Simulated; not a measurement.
# Simulated STM of Pd(110)-(2x1)-Ag surface alloy, part 3 of 3

Aim: Tersoff-Hamann images and vacuum spectra of Pd(110)-(2x1)-Ag surface alloy.

Plane-wave DFT, PBE, built-in PAW (the session's first sound run).

So far, work function, upper face (eV): step 2 (relaxation) 4.53.

## Step 3: Band densities for the images (continued)

Level of this step: plane-wave DFT, PBE, built-in PAW; Tersoff-Hamann images.

Band density in the cb plane at fractional x = 0.000, with atoms of Pd and Ag within 0.2 Å of it.

Ten steps, logarithmic in the rise over the least value, from '0' (0.0 Å⁻³) to '9' (1.8 Å⁻³), each cell a mean:
```
00135899862258887314899864200000000000000000
00124677641146775213678753100000000000000000
00012344320013432101344432100000000000000000
00011222110001111000112211000000000000000000
00012344320013442100012211000000000000000000
00124677641136775310135421000000000000000000
00135899862158887520246632100000000000000000
00136899962158988520256642100000000000000000
00125788752147876410136531100000000000000000
00013455531024554210023311000000000000000000
00011222210011221000011111000000000000000000
00011222210012221000233321000000000000000000
00013566531135554202466542100000000000000000
00125788852257886314789863100000000000000000
00135899963268997415899974200000000000000000
```
Columns run along c (16.0 Å, from fractional 0.27 to 0.97 of the cell), rows up along b (5.5 Å). Atoms in or near the plane, at fractional coordinates: Pd at (0.37, 0.00), Pd at (0.37, 0.50), Pd at (0.49, 0.00), Pd at (0.49, 0.50), Pd at (0.61, 0.00), Ag at (0.62, 0.50).

Band density in the cb plane at fractional x = 0.000, with atoms of Pd and Ag within 0.2 Å of it.

Ten steps, logarithmic in the rise over the least value, from '0' (0.0 Å⁻³) to '9' (3.2 Å⁻³), each cell a mean:
```
00125899863258887324899963100000000000000000
00124677642246775213678753100000000000000000
00013444321123442101345432100000000000000000
00012332210012221100122221000000000000000000
00013444321023443210012221000000000000000000
00124677742146776310135432100000000000000000
00125899963258987520357653100000000000000000
00135899963258998521367753100000000000000000
00125788852247887410246542100000000000000000
00023566531124554210123321100000000000000000
00012333210012222100112211000000000000000000
00012333210012322101233321000000000000000000
00023566531135654212566642100000000000000000
00125788852257886314799863100000000000000000
00135899963258987425899963100000000000000000
```
Columns run along c (16.0 Å, from fractional 0.27 to 0.97 of the cell), rows up along b (5.5 Å). Atoms in or near the plane, at fractional coordinates: Pd at (0.37, 0.00), Pd at (0.37, 0.50), Pd at (0.49, 0.00), Pd at (0.49, 0.50), Pd at (0.61, 0.00), Ag at (0.62, 0.50).

By hand: a state at energy E under a flat barrier decays with κ = 0.512 √(barrier in eV) Å⁻¹. For the window at +0.3 V the mean barrier is 4.53 − (+0.15) = 4.38 eV, so κ = 1.07 Å⁻¹ for states at the zone centre; the fit gives 1.05 Å⁻¹. It is smaller, as where the barrier has not reached its full height so near the surface.

Over the biases and setpoints the corrugation runs from 0.17 to 0.45 Å.

## Step 4: The same run with other settings

A run with a changed input: it repeats the earlier run that gave the images with kpoints.mp_grid.grid from [16, 12, 1] to [4, 3, 1]; its output block differs too.

Contents of input.yaml:

```yaml
crystal:
  lattice:
    - [3.89, 0.0, 0.0]
    - [0.0, 5.5012907576, 0.0]
    - [0.0, 0.0, 22.8972907576]
  atoms:
    - { symbol: Pd, position: [0.0, 0.0, 0.3712229578] }
    - { symbol: Pd, position: [0.0, 0.5, 0.3712229578] }
    - { symbol: Pd, position: [0.5, 0.25, 0.4312878233] }
    - { symbol: Pd, position: [0.5, 0.75, 0.4312878233] }
    - { symbol: Pd, position: [0.0, 0.0, 0.4923782781] }
    - { symbol: Pd, position: [0.0, 0.5, 0.4945483304] }
    - { symbol: Pd, position: [0.5, 0.25039347, 0.5566525136] }
    - { symbol: Pd, position: [0.5, 0.74960653, 0.5566525136] }
    - { symbol: Pd, position: [0.0, 0.0, 0.6126166387] }
    - { symbol: Ag, position: [0.0, 0.5, 0.6222214013] }
kpoints:
  mp_grid: { grid: [4, 3, 1] }
hamiltonian:
  xc: pbe
scf:
  occupations: { method: fermi_dirac, width: 0.05 }
  convergence: { dr2_threshold: 1.0e-09 }
  n_extra_bands: 22
efield:
  axis: 3
  dipole_correction: true
  ramp_position: 0.97
  ramp_width: 0.06
output:
  band_densities: [{ e_range: [-1.0, 0] }, { e_range: [0, 1.0] }]
  write_potential: true
  write_density: true
  volumetric_format: npy
```

The run is started by

```console
$ dft run input.yaml --threads 4 --pin off --max-ram 6144MiB --backend cpu --events-out ev --progress --plain --runs-dir out
```

Numbers of over 12 decimals in the logs are rounded to 6 here.

The log of the run:

```text
[...]
Crystal: 10 atoms, lattice volume = 490.003 Å³
Basis set: ecut = 420 eV, 9587 PW (Γ)
Bands: 113, of which v1, the nominal top of the filled ones, is band 91 counted from 1 (90 counted from 0)
Symmetry: 4 space group operations
[...]
k-points: 6 of 12
[...]
SCF iter   1: F=—  HF=-70342.510818 eV  |F-HF|=—  |Δ(HF+E_count)|=         —  Δρ=6.90e-3  dr2=8.21e-1  ethr=1.77e-3  p=0.016 e·Å  D=5.98e-3 V/Å  ΔV_dip=-0.14 eV  dr2_dipole=8.03e-2  V_vac-E_F(+/−)=4.48/4.62 eV  ⟨swp⟩=8.2  Hψ=3065  notcnv=0  defer=25
[...]
SCF iter  15: F=-70342.476220 eV  HF=-70342.476220 eV  |F-HF|=5.53e-10  |Δ(HF+E_count)|=   3.59e-9  Δρ=2.82e-7  dr2=6.56e-10  ethr=1.00e-12  p=0.020 e·Å  D=7.49e-3 V/Å  ΔV_dip=-0.17 eV  dr2_dipole=1.20e-11  V_vac-E_F(+/−)=4.58/4.75 eV  ⟨swp⟩=15.2  Hψ=2858  notcnv=0
SCF 1 converged in 15 iterations: F = -70342.476220 eV  dr2 = 6.56e-10
[...]
SCF converged after 15 iterations
Free energy (F): -70342.476220 eV
[...]
Internal energy: -70342.323027 eV  (E = F + TS)
E sigma→0 (E₀):  -70342.399623 eV
Entropy (-TS):   -0.153193 eV (-15.319 meV/atom)
Fermi energy:    2.679749 eV
Dipole field:    D = 0.007490 V/Å  (p = 0.020282 e·Å, saw-weighted, corrected)
Work function:   Φ+ = 4.5762 eV   Φ− = 4.7477 eV
[...]
--- Band table (eV; the first three rows and the last of 6) ---
  k-point 0: bands = [... 87 lower, 2.5063, 2.7010, 2.7436, 2.8233, 2.8873, 2.9993, 4.7696, 5.2235, ... 18 higher]
  k-point 1: bands = [... 87 lower, 2.3922, 2.4777, 2.5597, 2.5697, 2.7175, 2.8303, 2.9699, 3.2489, ... 18 higher]
  k-point 2: bands = [... 87 lower, 2.5331, 2.6587, 2.7253, 2.7992, 2.8930, 3.0497, 4.7264, 5.0680, ... 18 higher]
  k-point 5: bands = [... 87 lower, 2.2139, 2.2156, 2.4475, 2.8750, 3.0998, 3.8817, 4.1147, 4.2575, ... 18 higher]
--- Band densities, each state counted as filled ---
  window                                       electrons  max residual (eV)  cut levels
  e_range: [-1, 0]                             23.833333             2.9e-6           0
  e_range: [0, 1]                               5.333333             6.2e-5           0
```

Wall time 15 s (4 threads of Arm Neoverse V2, shared host); peak memory 1.4 GiB.

```
                                    quantity  this run  earlier run  difference
              work function, upper face (eV)     4.576        4.533       0.043
              work function, lower face (eV)     4.748        4.730       0.018
               dipole along the normal (e·Å)   0.02028      0.02328     -0.0030
                decay constant at -1 V (Å⁻¹)     1.245        1.237      0.0076
corrugation at -1 V, setpoint from 3.5 Å (Å)    0.2883       0.2973     -0.0089
                decay constant at +1 V (Å⁻¹)     1.049        1.050     -0.0010
corrugation at +1 V, setpoint from 3.5 Å (Å)    0.1971       0.2328      -0.036
```

What moves beyond 0.01 in its unit (for the dipole 0.5 % and 5e-5 e·Å, for corrugations under 0.1 Å a tenth of their size): dipole along the normal (-0.003 e·Å), work function, upper face (+0.0429 eV), corrugation at +1 V, setpoint from 3.5 Å (-0.0357 Å) and work function, lower face (+0.0175 eV).

The change shows in the results, which are not taken further.

## Step 5: Varying the input: efield.ramp_width = 0.15

Another changed input: it repeats the earlier run that gave the images with efield.ramp_width from 0.06 to 0.15; its output block differs too.

Edit input.yaml of step 4 so:

```diff
@@ -17,3 +17,3 @@
 kpoints:
-  mp_grid: { grid: [4, 3, 1] }
+  mp_grid: { grid: [16, 12, 1] }
 hamiltonian:
@@ -28,3 +28,3 @@
   ramp_position: 0.97
-  ramp_width: 0.06
+  ramp_width: 0.15
 output:
```

The log of the run:

```text
[...]
Crystal: 10 atoms, lattice volume = 490.003 Å³
Basis set: ecut = 420 eV, 9587 PW (Γ)
Bands: 113, of which v1, the nominal top of the filled ones, is band 91 counted from 1 (90 counted from 0)
Symmetry: 4 space group operations
[...]
k-points: 63 of 192
[...]
SCF iter   1: F=—  HF=-70342.468874 eV  |F-HF|=—  |Δ(HF+E_count)|=         —  Δρ=5.87e-3  dr2=5.23e-1  ethr=1.77e-3  p=0.017 e·Å  D=6.22e-3 V/Å  ΔV_dip=-0.14 eV  dr2_dipole=1.22e-2  V_vac-E_F(+/−)=4.48/4.63 eV  ⟨swp⟩=8.1  Hψ=31611  notcnv=0  defer=277
[...]
SCF iter  15: F=-70342.451634 eV  HF=-70342.451634 eV  |F-HF|=4.37e-11  |Δ(HF+E_count)|=   1.79e-9  Δρ=1.31e-7  dr2=1.45e-10  ethr=1.00e-12  p=0.023 e·Å  D=8.59e-3 V/Å  ΔV_dip=-0.20 eV  dr2_dipole=2.50e-13  V_vac-E_F(+/−)=4.53/4.73 eV  ⟨swp⟩=15.0  Hψ=28440  notcnv=0
SCF 1 converged in 15 iterations: F = -70342.451634 eV  dr2 = 1.45e-10
[...]
SCF converged after 15 iterations
Free energy (F): -70342.451634 eV
[...]
Internal energy: -70342.290117 eV  (E = F + TS)
E sigma→0 (E₀):  -70342.370875 eV
Entropy (-TS):   -0.161517 eV (-16.152 meV/atom)
Fermi energy:    2.718963 eV
Dipole field:    D = 0.008594 V/Å  (p = 0.023273 e·Å, saw-weighted, corrected)
Work function:   Φ+ = 4.5333 eV   Φ− = 4.7301 eV
[...]
--- Band table (eV; the first three rows and the last of 63) ---
  k-point 0: bands = [... 87 lower, 2.5358, 2.7417, 2.7750, 2.8808, 2.9112, 3.0198, 4.7846, 5.2339, ... 18 higher]
  k-point 1: bands = [... 87 lower, 2.5927, 2.6878, 2.7773, 2.8511, 2.9304, 3.0038, 4.4305, 4.7990, ... 18 higher]
  k-point 2: bands = [... 87 lower, 2.5536, 2.6689, 2.7470, 2.8166, 2.9845, 2.9963, 3.6711, 3.9393, ... 18 higher]
  k-point 62: bands = [... 87 lower, 2.1907, 2.2070, 2.4496, 3.2979, 3.4623, 3.6887, 3.6899, 4.6447, ... 18 higher]
--- Band densities, each state counted as filled ---
  window                                       electrons  max residual (eV)  cut levels
  e_range: [-1, 0]                             23.385417             5.2e-6           0
  e_range: [0, 1]                               6.041667             4.9e-4           0
```

The job ended after 2.6 min (4 threads; peak memory 3.7 GiB).

This step gave:

| Quantity | Value |
| --- | --- |
| dipole along the normal | 0.02327 e·Å |

Tip height over the top atom over a1 and a2. Constant current at the density 4.331e-05 e/Å^3, sample bias -1 V.

Ten even steps from '0' (3.33 Å) to '9' (3.63 Å):
```
999988765432222223456788999
999887665432111123456678899
998877654322111122345677889
888776554321000012345567788
887776543211000011234567778
887766543210000001234566778
887766543210000001234566778
888776543211000011234567788
888776543221000012234567788
888776554321000012345567788
888776543221000012234567788
888776543211000011234567788
887766543210000001234566778
887766543210000001234566778
887776543211000011234567778
888776554321000012345567788
998877654322111122345677889
999887665432111123456678899
999988765432222223456788999
999988765433222233456788999
```
Columns: a1 from 0 to 0.963; rows upwards: a2 from 0 to 0.95.

Tip height over the top atom over a1 and a2. Constant current at the density 1.352e-04 e/Å^3, sample bias +1 V.

Ten even steps from '_' (3.38 Å) to '@' (3.61 Å):
```
####******++==----::..____________..::----==++******##
####******++==----::..____________..::----==++******##
######****++==----::..____________..::----==++****####
######****++====--::..____________..::--====++****####
########****++==--::....________....::--==++****######
%%%%%%####**++====--::............::--====++**####%%%%
@@%%%%%%####**++==--::::........::::--==++**####%%%%%%
@@@@@@%%%%##****++==--::::....::::--==++****##%%%%@@@@
@@@@@@@@%%####**++==----::::::::----==++**####%%@@@@@@
@@@@@@@@%%%%##**++==----::::::::----==++**##%%%%@@@@@@
@@@@@@@@%%####**++==----::::::::----==++**####%%@@@@@@
@@@@@@%%%%##****++==--::::....::::--==++****##%%%%@@@@
@@%%%%%%####**++==--::::........::::--==++**####%%%%%%
%%%%%%####**++====--::............::--====++**####%%%%
########****++==--::....________....::--==++****######
######****++====--::..____________..::--====++****####
######****++==----::..____________..::----==++****####
####******++==----::..____________..::----==++******##
####******++==----::..____________..::----==++******##
####******++==----::..____________..::----==++******##
```
Columns: a1 from 0 to 0.963; rows upwards: a2 from 0 to 0.95.

```
                                    quantity  this run  earlier run  difference
              work function, upper face (eV)     4.533        4.533      2.3e-5
              work function, lower face (eV)     4.730        4.730     -4.6e-5
               dipole along the normal (e·Å)   0.02327      0.02328     -6.1e-6
                decay constant at -1 V (Å⁻¹)     1.237        1.237      1.5e-6
corrugation at -1 V, setpoint from 3.5 Å (Å)    0.2973       0.2973     -8.3e-8
                decay constant at +1 V (Å⁻¹)     1.050        1.050     -9.7e-6
corrugation at +1 V, setpoint from 3.5 Å (Å)    0.2328       0.2328     -1.2e-5
```

Nothing in the table moves by 0.01 in its unit (for the dipole 0.5 % and 5e-5 e·Å).

## Step 6: Summary of results

```yaml
work_function: 4.53 eV
filled_states_sample_bias_minus_0p3_v_setpoint_the_mean_density_at_3p5_a: corrugation 0.45 Å, highest over Pd
filled_states_sample_bias_minus_1_v_setpoint_the_mean_density_at_3p5_a: corrugation 0.30 Å, highest over Pd
filled_states_sample_bias_minus_2_v_setpoint_the_mean_density_at_3p5_a: corrugation 0.27 Å, highest over Ag
empty_states_sample_bias_plus_0p3_v_setpoint_the_mean_density_at_3p5_a: corrugation 0.17 Å, highest over Ag
empty_states_sample_bias_plus_1_v_setpoint_the_mean_density_at_3p5_a: corrugation 0.23 Å, highest over Ag
empty_states_sample_bias_plus_2_v_setpoint_the_mean_density_at_3p5_a: corrugation 0.22 Å, highest over Ag
```

**Reading.** The bright spots lie over Pd or, by bias and height, over Ag in the filled states and over Ag in the empty states, with corrugations from 0.17 to 0.45 Å. Between 3 and 5 Å the density falls as exp(−2κz) with κ from 1.05 to 1.26 Å⁻¹, so the current drops by a factor of 8.1 to 12 per ångström. The Tersoff-Hamann model takes an s-wave tip and leaves out forces between tip and sample. The in-plane cell was held at the value typed in, not relaxed. Spin-orbit coupling is left out, which matters for the bands of elements this heavy.

[Logs are printed without paths, hosts, clocks, repeated set-up lines and the standing remarks that a program may print on its own settings, such as how far it seeks lower states.]

[Hosts, paths, dates, database ids (printed as entryN), source tags and the programs' standing remarks are cut or masked in the printed files.]
